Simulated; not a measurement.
# Black phosphorene monolayer in a perpendicular field

What dipole does a perpendicular field induce in the black phosphorene monolayer, and does the gap follow? A positive field points along +c.

Method: plane-wave DFT, PBE-D3(BJ), built-in PAW (set soft_1); PAW set soft_1.

This is a report of a sequence of runs, with most program output left out.

## Step 1: Starting point

The cell holds 4 atoms: 4 P. Cell: a = 4.620 Å, b = 3.300 Å, c = 35.440 Å, α = 90.0°, β = 90.0°, γ = 90.0°. Vacuum lies along c.

## Step 2: Relaxing the slab

The starting cell is a guess, so the in-plane lattice and the atoms are relaxed first, with the slab cut off from its images along the normal.

Input file input.yaml:

```yaml
crystal:
  lattice:
    - [4.62, 0.0, 0.0]
    - [0.0, 3.3, 0.0]
    - [0.0, 0.0, 35.4400000008]
  atoms:
    - { symbol: P, position: [0.09, 0.0, 0.4683972912] }
    - { symbol: P, position: [0.41, 0.5, 0.4712189616] }
    - { symbol: P, position: [0.91, 0.0, 0.5316027088] }
    - { symbol: P, position: [0.59, 0.5, 0.5287810384] }
  periodic: [true, true, false]
kpoints:
  mp_grid: { grid: [8, 10, 1] }
hamiltonian:
  xc: pbe
  dispersion: d3bj
  pseudopotentials: { kind: paw, paw: { folder: soft_1 } }
scf:
  occupations: { method: fermi_dirac, width: 0.05 }
  convergence: { dr2_threshold: 1.0e-09 }
relax:
  f_tol: 0.004
  max_steps: 90
  cell: {}
output:
  write_potential: true
  write_density: true
  volumetric_format: npy
```

On the command line:

```
$ dft run input.yaml --threads 2 --pin off --max-ram 3072MiB --backend cpu --events-out ev --progress --plain --runs-dir out
```

Wall time 64 s (2 threads of Arm Neoverse V2, shared host); peak memory 0.67 GiB.

Relaxation path:

```csv
step,energy less that of the first step (eV),largest force component (eV/Å),volume (Å³)
1,0.0000,1.0877,540.32
2,-0.0370,0.4849,532.15
3,-0.1168,0.1292,528.76
4,-0.1236,0.0978,522.28
5,-0.1065,0.3223,520.49
6,-0.1263,0.0358,519.99
7,-0.1267,0.0119,518.81
8,-0.1267,0.0011,518.70
9*,-0.1266,0.0011,518.70
```

Relaxation steps marked * repeat the geometry before them on a plane-wave basis chosen anew for their cell, so energy and pressure can jump there. Relaxation step 5 was tried and not accepted.

Forces are held to the 4 operations that the run works with; a distortion that breaks them can't arise in this run.

```csv
cell as run,before,after,change
a (Å),4.620,4.441,-3.9 %
b (Å),3.300,3.296,-0.1 %
```

The atoms that moved most (Å, along periodic axes as changes of fractional coordinates times the final cell, across vacuum about the mean position):

```csv
atom,dx,dy,dz,length
P1,-0.033,0.000,0.058,0.067
P3,0.033,0.000,-0.058,0.067
P2,0.033,0.000,-0.042,0.053
P4,-0.033,0.000,0.042,0.053
```

The relaxed structure:

```xyz
4
Lattice="4.4410 0.0000 0.0000 0.0000 3.2956 0.0000 0.0000 0.0000 35.4400" Properties=species:S:1:pos:R:3
P     0.3666    0.0000   16.6584
P     1.8540    1.6478   16.6584
P     4.0745    0.0000   18.7816
P     2.5871    1.6478   18.7816
```

The lattice constant a goes from 4.620 to 4.441 Å.

## Step 3: Single point, field 0

A sawtooth potential applies the field, turning back in the middle of the vacuum. With the dipole correction the typed value is the field outside the slab. The induced dipole is small, so the SCF threshold is tight.

The cell differs from the one that the last finished run ended in (c 35.440 → 20.123 Å).

Input file input.yaml:

```yaml
crystal:
  lattice:
    - [4.4410419067, 0.0, 0.0]
    - [0.0, 3.2956033342, 0.0]
    - [0.0, 0.0, 20.1231445859]
  atoms:
    - { symbol: P, position: [0.082538037, 0.0, 0.4472469365] }
    - { symbol: P, position: [0.4174653668, 0.5, 0.4472462026] }
    - { symbol: P, position: [0.917461963, 0.0, 0.5527530635] }
    - { symbol: P, position: [0.5825346332, 0.5, 0.5527537974] }
kpoints:
  mp_grid: { grid: [10, 14, 1] }
  band_path:
    path:
      - [0, 0, 0]
      - [0.5, 0, 0]
      - [0.5, 0.5, 0]
      - [0, 0, 0]
      - [0, 0.5, 0]
      - [0.5, 0.5, 0]
    npoints: 16
hamiltonian:
  xc: pbe
  dispersion: d3bj
  pseudopotentials: { kind: paw, paw: { folder: soft_1 } }
scf:
  occupations: { method: fermi_dirac, width: 0.02585 }
  convergence: { dr2_threshold: 1.0e-10 }
efield:
  axis: 3
  dipole_correction: true
  ramp_position: 0.97
  ramp_width: 0.06
  amplitude: 0
output:
  dos: { projected: true, e_range: [-6, 5] }
  write_potential: true
  write_density: true
  volumetric_format: npy
  elf: true
```

Run time: 17 s. Hardware: 2 threads; peak memory 0.55 GiB.

Numbers from this step:

| Item | Value |
| --- | --- |
| dipole along the normal | 2.46e-6 e·Å |
| gap along the path | 0.7290 eV |
| smallest direct gap along the path | 0.7305 eV |
| ionisation energy, upper face | 4.920 eV |
| electron affinity, upper face | 4.191 eV |
| gap, the smaller of path and mesh | 0.7290 eV |

Running mean over a fixed 2.5 Å (it still follows the layers) of the planar mean; the ramp of the sawtooth is left out. The electron's electrostatic potential energy less the Fermi level by z:

```csv
z (Å),electron's electrostatic potential energy less the Fermi level (eV)
3.0,4.55
3.5,4.55
4.0,4.55
4.5,4.54
5.0,4.54
5.5,4.54
6.0,4.50
6.5,4.34
7.0,3.66
7.5,1.25
8.0,-2.23
8.5,-4.66
9.0,-5.67
9.5,-7.16
10.0,-8.36
10.5,-7.59
11.0,-5.93
11.5,-4.96
12.0,-2.99
12.5,0.415
13.0,3.26
13.5,4.25
14.0,4.48
14.5,4.53
15.0,4.54
15.5,4.54
16.0,4.55
16.5,4.55
17.0,4.55
```

The density of states has structure finer than the step of the table below, so its rows give means over 0.2 eV, whole bins alone (the curve runs from -6 to 1.55 eV). Peaks (eV: height): -5.75: 2.37, -5.45: 3.79, -3.85: 4.07, -3.38: 4.17, -1.84: 3.68, -1.70: 4.63, 0.95: 2.92.

Table of density of states by energy, zero at the Fermi level of the run, which the smearing sets inside the gap; means over each step:

energy (eV), density of states (states/eV a cell) and a bar:
```
     -5.8       2.05 #################
     -5.6       2.02 #################
     -5.4       3.01 #########################
     -5.2       2.47 ####################
     -5.0       1.78 ###############
     -4.8       1.82 ###############
     -4.6       1.53 #############
     -4.4       1.59 #############
     -4.2       1.82 ###############
     -4.0       2.19 ##################
     -3.8       3.41 ############################
     -3.6       2.30 ###################
     -3.4       3.63 ##############################
     -3.2       2.35 ###################
     -3.0       1.52 #############
     -2.8       1.62 #############
     -2.6       0.49 ####
     -2.4       1.68 ##############
     -2.2       2.72 ######################
     -2.0       3.44 ############################
     -1.8       3.61 ##############################
     -1.6       3.36 ############################
     -1.4       1.68 ##############
     -1.2       1.37 ###########
     -1.0       1.09 #########
     -0.8       1.00 ########
     -0.6       0.41 ###
     -0.4       0.15 #
     -0.2       0.00 
      0.0       0.00 
      0.2       0.00 
      0.4       0.11 #
      0.6       0.38 ###
      0.8       1.27 ###########
      1.0       2.00 #################
      1.2       1.54 #############
      1.4       2.28 ###################
```

Projected DOS per atom over height of the atomic layer and energy from the Fermi level. Layers: P2 P2 from below.

Ten even steps from '0' (0.00 states/eV) to '9' (0.85 states/eV), each cell a mean:
```
55
44
22
00
00
00
11
33
55
99
99
44
33
55
88
88
55
44
55
66
77
55
```
Columns: height of the atomic layer (Å) from 9.00 to 11.1; rows upwards: energy from the Fermi level (eV) from -5.96 to 1.51.

Electronic bands along the path, in eV, zero at the Fermi level of the run, which the smearing sets inside the gap:

```csv
point,band 7,band 8,band 9,band 10,band 11,band 12,band 13,band 14
Γ,-3.85,-2.25,-2.15,-0.38,0.35,1.18,2.33,3.07
halfway,-3.59,-2.35,-1.84,-0.96,1.38,1.68,1.73,2.78
X,-2.95,-2.95,-1.42,-1.42,1.71,1.71,3.09,3.09
halfway,-3.29,-3.29,-1.87,-1.87,2.47,2.47,3.26,3.26
S,-5.24,-5.24,-1.68,-1.68,2.02,2.02,3.86,3.86
halfway,-3.89,-2.99,-2.03,-1.60,1.79,1.92,2.07,4.20
Γ,-3.85,-2.25,-2.15,-0.38,0.35,1.18,2.33,3.07
halfway,-4.43,-3.35,-2.07,-0.85,0.87,1.06,2.88,3.23
Y,-3.11,-3.11,-2.40,-2.40,0.90,0.90,1.56,1.56
halfway,-4.16,-4.16,-1.80,-1.80,1.40,1.40,2.68,2.68
S,-5.24,-5.24,-1.68,-1.68,2.02,2.02,3.86,3.86
```

Electrostatic potential energy in the ca plane at fractional y = 0.000, with atoms of P within 0.2 Å of it. With pseudopotentials it is smooth inside the atoms' cores, unlike the true potential.

Ten even steps from '0' (-44 eV) to '9' (3 eV), each cell a mean:
```
99999999999999999999998622475000069999999999
99999999999999999999999887886100179999999999
99999999999999999999999999998522589999999999
99999999999999999999999999999877899999999999
99999999999999999999999999999999999999999999
99999999999999999999999999999999999999999999
99999999999999999999999999999999999999999999
99999999999999999999999888899999999999999999
99999999999999999999998755689999999999999999
99999999999999999999997300278888999999999999
99999999999999999999996100058755799999999999
99999999999999999999997200066200389999999999
```
Columns run along c (16.0 Å, from fractional 0.01 to 0.80 of the cell; values clipped at the 3rd and 97th percentile), rows up along a (4.4 Å). Atoms in or near the plane, at fractional coordinates: P at (0.45, 0.08), P at (0.55, 0.92).

ELF in the ca plane at fractional y = 0.000, with atoms of P within 0.2 Å of it. It is the smooth field of the valence electrons, not physical close to the nuclei.

Ten even steps from '0' (0.00) to '9' (0.97), each cell a mean:
```
00000000000000000014799997888500799752000000
00000000000000000001479998666400587520000000
00000000000000000000024554235554553200000000
00000000000000000000000000013555321000000000
00000000000000000000000000001232100000000000
00000000000000000000000000000111000000000000
00000000000000000000000112100000000000000000
00000000000000000000001234420000000000000000
00000000000000000000123455542112210000000000
00000000000000000001357622465467875210000000
00000000000000000013689600377889999731000000
00000000000000000025899931699846999852000000
```
Columns run along c (16.0 Å, from fractional 0.01 to 0.80 of the cell), rows up along a (4.4 Å). Atoms in or near the plane, at fractional coordinates: P at (0.45, 0.08), P at (0.55, 0.92).

Valence density in the ca plane at fractional y = 0.000, with atoms of P within 0.2 Å of it. It is the smooth field of the valence electrons, not physical close to the nuclei.

Values in e/Å³, 7 rows by 16 columns, each cell a mean:
```
0.00 0.00 0.00 0.00 0.00 0.00 0.00 0.05 0.42 0.55 0.59 0.38 0.25 0.01 0.00 0.00
0.00 0.00 0.00 0.00 0.00 0.00 0.00 0.02 0.10 0.15 0.37 0.50 0.13 0.01 0.00 0.00
0.00 0.00 0.00 0.00 0.00 0.00 0.00 0.01 0.04 0.06 0.15 0.22 0.05 0.00 0.00 0.00
0.00 0.00 0.00 0.00 0.00 0.00 0.00 0.01 0.07 0.10 0.07 0.08 0.02 0.00 0.00 0.00
0.00 0.00 0.00 0.00 0.00 0.00 0.00 0.02 0.21 0.30 0.09 0.06 0.02 0.00 0.00 0.00
0.00 0.00 0.00 0.00 0.00 0.00 0.00 0.06 0.43 0.50 0.27 0.22 0.06 0.00 0.00 0.00
0.00 0.00 0.00 0.00 0.00 0.00 0.00 0.08 0.54 0.49 0.66 0.62 0.19 0.01 0.00 0.00
```
Columns run along c (16.0 Å, from fractional 0.01 to 0.80 of the cell), rows up along a (4.4 Å). Atoms in or near the plane, at fractional coordinates: P at (0.45, 0.08), P at (0.55, 0.92).

The gap is 0.73 eV, with the valence edge 4.92 eV and the conduction edge 4.19 eV under the upper vacuum level.

## Step 4: Atoms held, field 0.1 V/Å

Edit input.yaml of step 3 so:

```diff
@@ -31,7 +31,6 @@
   dipole_correction: true
-  ramp_position: 0.97
-  ramp_width: 0.06
-  amplitude: 0
+  ramp_position: 0.9389
+  ramp_width: 0.1222
+  amplitude: 0.1
 output:
-  dos: { projected: true, e_range: [-6, 5] }
   write_potential: true
@@ -39,2 +38 @@
   volumetric_format: npy
-  elf: true
```

Wall time 16 s (2 threads); peak memory 0.53 GiB; 31 s of CPU time.

The dipole is 0.0371 e·Å, and the gap 0.729 eV.

## Step 5: Single point, field -0.1 V/Å

Edit input.yaml of step 4 so:

```diff
@@ -33,3 +33,3 @@
   ramp_width: 0.1222
-  amplitude: 0.1
+  amplitude: -0.1
 output:
```

It took 16 s on 2 threads; peak memory 0.53 GiB.

The dipole is -0.0371 e·Å, and the gap 0.729 eV.

## Step 6: Response, atoms held

This step: plane-wave DFT, PBE-D3(BJ), built-in PAW (set soft_1); response to a field along the normal, atoms held; PAW set soft_1.

The dipoles give the slope, and the difference of two potentials shows where the field is screened.

This step gave:

- equivalent conductor thickness p/(ε₀AE): 4.588 Å
- distance between the outer atoms: 2.123 Å

Table of dipole of the cell by applied field:

```csv
applied field (V/Å),dipole of the cell (e·Å)
-0.1000,-0.0371
0.0000,2.5e-6
0.1000,0.0371
```

Local field over the applied field, running mean. From the potentials at -0.1 and 0.1 V/Å; running mean over 2.5 Å. Local field over applied field against z:

```csv
z (Å),local field over applied field
4.5,0.998
5.0,0.995
5.5,0.986
6.0,0.959
6.5,0.893
7.0,0.763
7.5,0.581
8.0,0.405
8.5,0.246
9.0,0.116
9.5,0.0587
10.0,0.0591
10.5,0.0565
11.0,0.0935
11.5,0.209
12.0,0.364
12.5,0.536
13.0,0.721
13.5,0.867
14.0,0.948
14.5,0.981
15.0,0.994
15.5,0.998
16.0,0.999
```

Electrons, planar mean, per unit field. The induced electron density by z:

```csv
z (Å),induced electron density (e/Å³ per V/Å)
4.5,6.2e-6
5.0,2.0e-5
5.5,6.3e-5
6.0,1.9e-4
6.5,5.4e-4
7.0,0.00138
7.5,0.00301
8.0,0.00411
8.5,0.00147
9.0,-8.8e-4
9.5,7.9e-4
10.0,2.1e-4
10.5,-9.3e-4
11.0,6.3e-4
11.5,-4.6e-4
12.0,-0.00386
12.5,-0.00345
13.0,-0.00172
13.5,-6.8e-4
14.0,-2.5e-4
14.5,-8.4e-5
15.0,-2.7e-5
15.5,-8.2e-6
16.0,-2.5e-6
```

The smaller of the gaps on the path and on the k-mesh, counted as 0 under 0.03 eV. The gap stays at 0.729 eV for applied field from -0.1 to 0.1 V/Å.

By hand: between -0.1 and 0.1 V/Å the dipole changes by 0.07421 e·Å, a slope of 0.3711 e·Å²/V. A perfect conductor of thickness t has p = ε₀AEt, so t = 180.95 × 0.3711 / 14.636 = 4.59 Å (e/ε₀ = 180.95 V·Å, A in Å²).

The induced dipole is that of a conductor 4.59 Å thick.

## Step 7: What came out

| Quantity | Value |
| --- | --- |
| gap without field | 0.729 eV |
| ionisation energy, upper face | 4.92 eV |
| electron affinity, upper face | 4.19 eV |
| equivalent conductor thickness, atoms held | 4.59 Å |

What this shows: The induced dipole equals that of a perfect conductor 4.59 Å thick, while the outer atoms lie 2.12 Å apart; an out-of-plane ε follows only once a thickness t is chosen, by 1 − 1/ε = 4.59 Å / t. The gap stays within 0.01 eV of 0.73 eV over the fields run, up to 0.1 V/Å in size. Semilocal functionals give gaps that are too small, and excitons are not included.

[Logs are printed without paths, hosts, clocks, repeated set-up lines and the standing remarks that a program may print on its own settings, such as how far it seeks lower states.]

[Hosts, paths, dates, database ids (printed as entryN), source tags and the programs' standing remarks are cut or masked in the printed files.]

[Maps of the electrostatic potential energy from the program leave out the sawtooth potential of an applied field or a dipole correction, so their vacuum need not be flat; planar profiles and work functions include it.]

[The density of states shown here was stored with 400 of the rows of the run's finer table, so its peaks can read low, often by over a quarter, or be missed, and its means over a window can be off by a tenth or more.]
